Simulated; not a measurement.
Records of electronic-structure calculations.

## BiB2: relaxing a made-up structure

The structure is hexagonal, space group P6/mmm (No. 191). The conventional cell has a = 3.189 Å, b = 3.189 Å, c = 4.767 Å, α = 90.00°, β = 90.00°, γ = 120.00°. Bi has 12 B at 3.01 Å and 6 Bi at 3.19 Å nearest. Nearest to B lie 3 B at 1.84 Å and 6 Bi at 3.01 Å. Farther neighbours are not listed.

```yaml
method: DFT, PBE, plane-wave PAW, files of the set soft_1, scalar-relativistic, no spin, cell and ions relaxed at zero pressure; PAW set soft_1 (and 1 further level or step)
program: unnamed code
settings_of_one_run: cutoff 420 eV, 8×8×7 k-mesh, Fermi-Dirac occupations, smearing width 0.05 eV, PAW set soft 1
cost: 2 runs, 6.5 s in all on 4 threads of Arm Neoverse V2, shared host (the runs of this entry)
notes: Bands cross the Fermi level, so it is a metal or semimetal at this level. The electron count is odd, which forces that without spin polarisation or a larger cell. Spin-orbit coupling is left out, which can matter for elements this heavy.
space_group_relaxed: P6/mmm
conventional_cell: a = 3.189, b = 3.189, c = 4.767 Å; α = 90.0°, β = 90.0°, γ = 120.0°
volume_per_atom: 13.99 Å³ (guess 14.07)
```

BiB2 relaxes to P6/mmm with a = 3.189, b = 3.189 and c = 4.767 Å. The guessed volume was near the relaxed one.

[Logs are printed without paths, hosts, clocks, repeated set-up lines and the standing remarks that a program may print on its own settings, such as how far it seeks lower states.]

[Hosts, paths, dates, database ids (printed as entryN), source tags and the programs' standing remarks are cut or masked in the printed files.]
